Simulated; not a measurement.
# Ca on Os(0001): change of the work function, part 4 of 6

Aim: the work function of Os(0001) at several coverages of Ca (fcc site), and the dipole that each adsorbate carries.

Plane-wave DFT, PBE, built-in PAW.

So far, work function, upper face (eV): step 2 (the clean slab) 5.36; step 3 (37 atoms, coverage 0.111 ML, cell 3x3) 2.41; step 4 (17 atoms, coverage 0.25 ML, cell 2x2) 2.12.

### 6. The slab at 0.25 ML, atoms frozen

This step: plane-wave DFT, PBE, built-in PAW.

To see where the charge goes, the covered slab, the bare substrate and the adsorbate layer are each run at the same frozen positions and on the same grid.

The input, input.yaml:

```yaml
crystal:
  lattice:
    - [5.48, 0.0, 0.0]
    - [2.74, 4.7458192128, 0.0]
    - [0.0, 0.0, 27.4162575357]
  atoms:
    - { symbol: Os, position: [0.3333333333, 0.3333333333, 0.3282723759] }
    - { symbol: Os, position: [0.0, 0.0, 0.4071755594] }
    - { symbol: Os, position: [0.3336265313, 0.3336265313, 0.4865132626] }
    - { symbol: Os, position: [-0.0038893884, -0.0038893884, 0.5637142147] }
    - { symbol: Os, position: [0.3333333333, 0.8333333333, 0.3282723759] }
    - { symbol: Os, position: [0.0, 0.5, 0.4071755594] }
    - { symbol: Os, position: [0.3336265313, 0.8327469373, 0.4865132626] }
    - { symbol: Os, position: [-0.0038893884, 0.5077787767, 0.5637142147] }
    - { symbol: Os, position: [0.8333333333, 0.3333333333, 0.3282723759] }
    - { symbol: Os, position: [0.5, 0.0, 0.4071755594] }
    - { symbol: Os, position: [0.8327469373, 0.3336265313, 0.4865132626] }
    - { symbol: Os, position: [0.5077787767, -0.0038893884, 0.5637142147] }
    - { symbol: Os, position: [0.8333333333, 0.8333333333, 0.3282723759] }
    - { symbol: Os, position: [0.5, 0.5, 0.4071755594] }
    - { symbol: Os, position: [0.8333333333, 0.8333333333, 0.4852341439] }
    - { symbol: Os, position: [0.5, 0.5, 0.5646063189] }
    - { symbol: Ca, position: [0.1666666667, 0.1666666667, 0.6526351217] }
kpoints:
  mp_grid: { grid: [7, 7, 1] }
hamiltonian:
  xc: pbe
scf:
  occupations: { method: fermi_dirac, width: 0.1 }
  convergence: { dr2_threshold: 1.0e-08 }
efield:
  axis: 3
  dipole_correction: true
  ramp_position: 0.97
  ramp_width: 0.06
output:
  write_potential: true
  write_density: true
  volumetric_format: npy
```

Started as:

```console
dft run input.yaml --threads 4 --pin off --max-ram 12288MiB --backend cpu --events-out ev --progress --plain --runs-dir out
```

Numbers of over 12 decimals in the logs are rounded to 6 here.

The log of the run:

```text
[...]
Crystal: 17 atoms, lattice volume = 713.017 Å³
Basis set: ecut = 420 eV, 13873 PW (Γ)
Bands: 160, of which v1, the nominal top of the filled ones, is band 133 counted from 1 (132 counted from 0)
Symmetry: 6 space group operations
[...]
k-points: 8 of 49 (time reversal used)
[...]
SCF iter   1: F=—  HF=-183961.357692 eV  |F-HF|=—  |Δ(HF+E_count)|=         —  Δρ=6.09e-3  dr2=1.19e0  ethr=1.77e-3  p=0.460 e·Å  D=1.17e-1 V/Å  ΔV_dip=-3.20 eV  dr2_dipole=3.62e-1  V_vac-E_F(+/−)=2.10/5.30 eV  ⟨swp⟩=10.5  Hψ=6681  notcnv=0
[...]
SCF iter  12: F=-183961.368385 eV  HF=-183961.368385 eV  |F-HF|=3.78e-10  |Δ(HF+E_count)|=   7.28e-9  Δρ=2.76e-7  dr2=2.53e-9  ethr=3.76e-12  p=0.467 e·Å  D=1.18e-1 V/Å  ΔV_dip=-3.25 eV  dr2_dipole=1.02e-9  V_vac-E_F(+/−)=2.12/5.37 eV  ⟨swp⟩=3.1  Hψ=2394  notcnv=0
SCF 1 converged in 12 iterations: F = -183961.368385 eV  dr2 = 2.53e-9
[...]
SCF converged after 12 iterations
Free energy (F): -183961.368385 eV
[...]
Internal energy: -183960.895220 eV  (E = F + TS)
E sigma→0 (E₀):  -183961.131802 eV
Entropy (-TS):   -0.473165 eV (-27.833 meV/atom)
Fermi energy:    6.177033 eV
Dipole field:    D = 0.118434 V/Å  (p = 0.466677 e·Å, saw-weighted, corrected)
Work function:   Φ+ = 2.1180 eV   Φ− = 5.3651 eV
[...]
--- Band table (eV; the first three rows and the last of 8) ---
  k-point 0: bands = [... 129 lower, 6.5706, 6.5706, 6.5736, 7.0638, 7.0638, 7.2273, 7.3330, 7.3330, ... 23 higher]
  k-point 1: bands = [... 129 lower, 6.4076, 6.4341, 6.4691, 6.5553, 6.5873, 6.6947, 6.9497, 7.0099, ... 23 higher]
  k-point 2: bands = [... 129 lower, 5.9197, 5.9373, 6.1238, 6.3190, 6.3684, 6.4432, 6.5994, 6.7179, ... 23 higher]
  k-point 7: bands = [... 129 lower, 5.5192, 5.5641, 5.6713, 5.8295, 5.8563, 5.8682, 6.4747, 6.6293, ... 23 higher]
```

It took 40 s on 4 threads of Arm Neoverse V2, shared host; peak memory 2.6 GiB.

This step gave:

| Quantity | Value |
| --- | --- |
| energy at zero smearing | -183961.1318 eV |
| work function, upper face | 2.118 eV |
| dipole along the normal | 0.4667 e·Å |
| step between the vacuum levels | -3.247 eV |

The work function of the upper face is 2.12 eV.

### 7. The substrate of the 0.25 ML cell alone

System of this step: Ca/Os(0001), substrate alone, atoms held. The cell holds 16 atoms: 16 Os. Its edges and angles: a = 5.480 Å, b = 5.480 Å, c = 27.416 Å, α = 90.0°, β = 90.0°, γ = 60.0°. Vacuum lies along c.

The second part, atoms unmoved.

input.yaml: that of step 6 with these lines changed.

```diff
@@ -22,3 +22,2 @@
     - { symbol: Os, position: [0.5, 0.5, 0.5646063189] }
-    - { symbol: Ca, position: [0.1666666667, 0.1666666667, 0.6526351217] }
 kpoints:
```

The log of the run:

```text
[...]
Crystal: 16 atoms, lattice volume = 713.017 Å³
Basis set: ecut = 420 eV, 13873 PW (Γ)
Bands: 154, of which v1, the nominal top of the filled ones, is band 128 counted from 1 (127 counted from 0)
Symmetry: 6 space group operations
[...]
k-points: 8 of 49 (time reversal used)
[...]
SCF iter   1: F=—  HF=-182143.166856 eV  |F-HF|=—  |Δ(HF+E_count)|=         —  Δρ=6.07e-3  dr2=8.34e-1  ethr=1.77e-3  p=0.005 e·Å  D=1.26e-3 V/Å  ΔV_dip=-0.03 eV  dr2_dipole=5.63e-4  V_vac-E_F(+/−)=5.31/5.34 eV  ⟨swp⟩=9.5  Hψ=5983  notcnv=0
[...]
SCF iter  10: F=-182143.188158 eV  HF=-182143.188158 eV  |F-HF|=5.24e-10  |Δ(HF+E_count)|=   3.20e-9  Δρ=2.64e-7  dr2=9.71e-10  ethr=3.91e-12  p=0.002 e·Å  D=6.10e-4 V/Å  ΔV_dip=-0.02 eV  dr2_dipole=9.36e-13  V_vac-E_F(+/−)=5.36/5.38 eV  ⟨swp⟩=3.0  Hψ=2381  notcnv=0
SCF 1 converged in 10 iterations: F = -182143.188158 eV  dr2 = 9.71e-10
[...]
SCF converged after 10 iterations
Free energy (F): -182143.188158 eV
[...]
Internal energy: -182142.758597 eV  (E = F + TS)
E sigma→0 (E₀):  -182142.973378 eV
Entropy (-TS):   -0.429562 eV (-26.848 meV/atom)
Fermi energy:    4.520164 eV
Dipole field:    D = 0.000610 V/Å  (p = 0.002402 e·Å, saw-weighted, corrected)
Work function:   Φ+ = 5.3628 eV   Φ− = 5.3795 eV
[...]
--- Band table (eV; the first three rows and the last of 8) ---
  k-point 0: bands = [... 124 lower, 4.8976, 4.9547, 4.9547, 5.8616, 5.8616, 5.8828, 5.9465, 5.9465, ... 22 higher]
  k-point 1: bands = [... 124 lower, 4.7978, 4.8937, 4.9451, 4.9668, 5.0692, 5.1218, 5.7019, 5.8068, ... 22 higher]
  k-point 2: bands = [... 124 lower, 4.0885, 4.3596, 4.3709, 4.5099, 4.7793, 5.1458, 5.2527, 5.2731, ... 22 higher]
  k-point 7: bands = [... 124 lower, 3.8902, 3.9395, 4.1482, 4.1645, 4.2347, 4.3030, 4.3272, 4.8645, ... 22 higher]
```

The job ended after 33 s (4 threads; peak memory 2.5 GiB).

This step gave:

```
energy at zero smearing   : -182142.9734 eV
work function, upper face : 5.363 eV
dipole along the normal   : 0.002402 e·Å
```

The work function of the upper face is 5.36 eV.

### 8. The adsorbate layer of the 0.25 ML cell alone

System of this step: Ca/Os(0001), adsorbate layer alone, atoms held. The cell holds 1 atom: 1 Ca. Cell: a = 5.480 Å, b = 5.480 Å, c = 27.416 Å, α = 90.0°, β = 90.0°, γ = 60.0°. Vacuum lies along c.

The third part; a free layer of atoms may carry a moment, so spin is on.

input.yaml, the sections that differ from step 7:

```yaml
crystal:
  lattice:
    - [5.48, 0.0, 0.0]
    - [2.74, 4.7458192128, 0.0]
    - [0.0, 0.0, 27.4162575357]
  atoms:
    - { symbol: Ca, position: [0.1666666667, 0.1666666667, 0.6526351217], spin: 1.0 }
magnetization:
  spin_polarized: true
# kpoints, hamiltonian, scf, efield, output: as in step 7
```

The log of the run:

```text
[...]
Crystal: 1 atoms, lattice volume = 713.017 Å³
Basis set: ecut = 420 eV, 13873 PW (Γ)
Bands: 10, of which v1, the nominal top of the filled ones, is band 5 counted from 1 (4 counted from 0)
Symmetry: 12 space group operations
k-points: 8 of 49
[...]
Starting moments: Σ|m| = 1 μB on 1 of 1 site
[...]
SCF iter   7: F=—  HF=-1815.268591 eV  |F-HF|=—  |Δ(HF+E_count)|=   3.21e-3  Δρ=1.12e-3 (↑1.12e-3 ↓1.12e-3)  dr2=4.10e-8  dr2_m=8.15e-3  M=0.004 μB ∫|m|=0.007 μB  β_m=0.31  ethr=4.86e-9  p=-0.000 e·Å  D=-1.11e-6 V/Å  ΔV_dip=0.00 eV  dr2_dipole=5.95e-12  V_vac-E_F(+/−)=2.92/2.92 eV  ⟨swp⟩=3.5  Hψ=418  notcnv=0
[...]
spin-set hold released at iteration 7 (site moments contracting): the magnetisation degrees of freedom join the quasi-Newton model from the next iteration; the mixer history was flushed
SCF iter   8: F=—  HF=-1815.270255 eV  |F-HF|=—  |Δ(HF+E_count)|=   1.66e-3  Δρ=7.85e-4 (↑7.85e-4 ↓7.84e-4)  dr2=3.01e-8  dr2_m=4.02e-3  M=0.003 μB ∫|m|=0.005 μB  β_m=0.32  ethr=1.00e-10  p=-0.000 e·Å  D=-5.89e-7 V/Å  ΔV_dip=0.00 eV  dr2_dipole=9.93e-13  V_vac-E_F(+/−)=2.92/2.92 eV  ⟨swp⟩=8.7  Hψ=926  notcnv=0  κ⁻¹=1.0e0(r=1)
density mixer auto → broyden: gapped, with few screened modes (density of states about μ 1.35 of a free-electron gas's, 16 screened modes)
SCF iter   9: F=—  HF=-1815.271866 eV  |F-HF|=—  |Δ(HF+E_count)|=   1.61e-3  Δρ=1.06e-5 (↑1.00e-5 ↓1.06e-5)  dr2=3.51e-9  dr2_m=6.93e-7  M=-0.000 μB ∫|m|=0.002 μB  β_m=0.30  ethr=1.00e-10  p=-0.000 e·Å  D=-1.30e-6 V/Å  ΔV_dip=0.00 eV  dr2_dipole=1.25e-11  V_vac-E_F(+/−)=2.92/2.92 eV  ⟨swp⟩=3.8  Hψ=1214  notcnv=0  κ⁻¹=3.9e-6(r=2)
[...]
SCF iter  16: F=-1815.271871 eV  HF=-1815.271871 eV  |F-HF|=5.93e-11  |Δ(HF+E_count)|=  1.11e-10  Δρ=2.70e-8 (↑2.52e-8 ↓2.70e-8)  dr2=1.14e-12  dr2_m=4.22e-12  M=0.000 μB ∫|m|=0.000 μB  ethr=1.00e-12  p=-0.000 e·Å  D=-7.52e-7 V/Å  ΔV_dip=0.00 eV  dr2_dipole=1.06e-15  V_vac-E_F(+/−)=2.92/2.92 eV  ⟨swp⟩=2.0  Hψ=304  notcnv=0
SCF 1 converged in 16 iterations: F = -1815.271871 eV  dr2 = 1.14e-12
[...]
WARN: the starting moments were not kept: the SCF closed with an absolute magnetisation of 7.1e-6 μB, where they sum to 1 μB in size (1 site). That is at most 0.1 of that sum. Measured as dr2_m measures the in/out step, that magnetisation stands 1.4e-12 eV from none, at or under the dr2_threshold of 1.0e-8 eV: it is no larger than a step whose dr2_m would equal this threshold. The system may hold no moment; this SCF  [...]
[...]
this state was not tested for a lower state beside it, because the mixer in use, unlike msr1, does not test its closes by its own steps (another_mixer; see scf.mixing.algorithm and scf.lower_state_search)
SCF converged after 16 iterations
Magnetization: 0.0000 μB (5.0000 up, 5.0000 down)
Absolute magnetization: 0.0000 μB (∫|ρ↑−ρ↓|, with the PAW one-centre terms)
[...]
Per-site moments (μB) at R_I (Å): [(-1.8921904082717205e-6, 2.260500)]
Free energy (F): -1815.271871 eV
[...]
Internal energy: -1815.257303 eV  (E = F + TS)
E sigma→0 (E₀):  -1815.264587 eV
Entropy (-TS):   -0.014567 eV (-14.567 meV/atom)
Fermi energy:    -2.347309 eV
Dipole field:    D = -0.000001 V/Å  (p = -0.000003 e·Å, saw-weighted, corrected)
Work function:   Φ+ = 2.9201 eV   Φ− = 2.9201 eV
[...]
--- Band table (eV; the first three rows and the last of 16) ---
[...]
```

Run time: 6.1 s. Hardware: 4 threads; peak memory 0.84 GiB; 23 s of CPU time.

Numbers from this step:

| Property | Result |
| --- | --- |
| energy at zero smearing | -1815.2646 eV |
| dipole along the normal | -3.05e-6 e·Å |

At this spacing and smearing the free layer keeps no moment.

### 9. Density difference at 0.25 ML

This step: plane-wave DFT, PBE, built-in PAW; density difference on adsorption.

The densities of the parts are taken from that of the whole and averaged over planes; the first moment of what is left gives the step in the potential.

Numbers from this step:

| Property | Result |
| --- | --- |
| largest charge moved | 0.01174 e/Å² |
| potential step from the moved charge | -3.231 eV |

The electron density difference oscillates, so the rows of the table below give means over windows of 1 Å about each position, cut where the curve ends. Its maxima inside the range that stand out by 2 % of the span (Å: e/Å³): 9.6: 4.6e-4, 11.1: 4.2e-4, 12.9: 0.00210, 13.7: 0.00218, 14.9: 7.0e-4, 15.4: 7.1e-4, 16.7: 0.0201, 18.4: -0.00294. Its minima: 10.6: -5.0e-4, 11.6: -4.2e-4, 13.3: -0.00245, 14.3: -0.00193, 15.1: -0.00505, 15.8: -0.0116, 18.0: -0.00509, 19.0: -0.00720.

Planar mean, whole system less its parts. Electron density difference against z; means over each step:

z (Å), electron density difference (e/Å³) and a bar from the least value:
```
        6     0.0000 ##########
        7     0.0000 ##########
        8     0.0001 ##########
        9    -0.0001 #########
       10     0.0000 ##########
       11     0.0000 ##########
       12    -0.0002 #########
       13     0.0001 ##########
       14    -0.0001 ##########
       15    -0.0014 #######
       16     0.0008 ###########
       17     0.0125 ##############################
       18    -0.0037 ####
       19    -0.0060 
       20    -0.0023 ######
       21     0.0001 ##########
       22     0.0002 ##########
       23     0.0001 ##########
       24     0.0000 ##########
       25     0.0000 ##########
       26     0.0000 ##########
```

Planar mean, whole system less its parts. Table of electrons moved below z by z:

| z (Å) | electrons moved below z (e/Å²) |
| --- | --- |
| 6 | -3.2e-7 |
| 7 | 4.6e-6 |
| 8 | 7.2e-5 |
| 9 | -6.2e-5 |
| 10 | 8.9e-5 |
| 11 | -9.6e-5 |
| 12 | -2.3e-4 |
| 13 | 4.5e-4 |
| 14 | 3.9e-4 |
| 15 | -5.8e-4 |
| 16 | -0.00542 |
| 17 | 0.00941 |
| 18 | 0.00951 |
| 19 | 0.00467 |
| 20 | 5.9e-5 |
| 21 | -3.6e-4 |
| 22 | -1.5e-4 |
| 23 | -4.5e-5 |
| 24 | -1.1e-5 |
| 25 | -2.3e-6 |
| 26 | -2.5e-7 |

[end of part 4 of 6]

[Logs are printed without paths, hosts, clocks, repeated set-up lines and the standing remarks that a program may print on its own settings, such as how far it seeks lower states.]

[Hosts, paths, dates, database ids (printed as entryN), source tags and the programs' standing remarks are cut or masked in the printed files.]

[Maps of the electrostatic potential energy from the program leave out the sawtooth potential of an applied field or a dipole correction, so their vacuum need not be flat; planar profiles and work functions include it.]
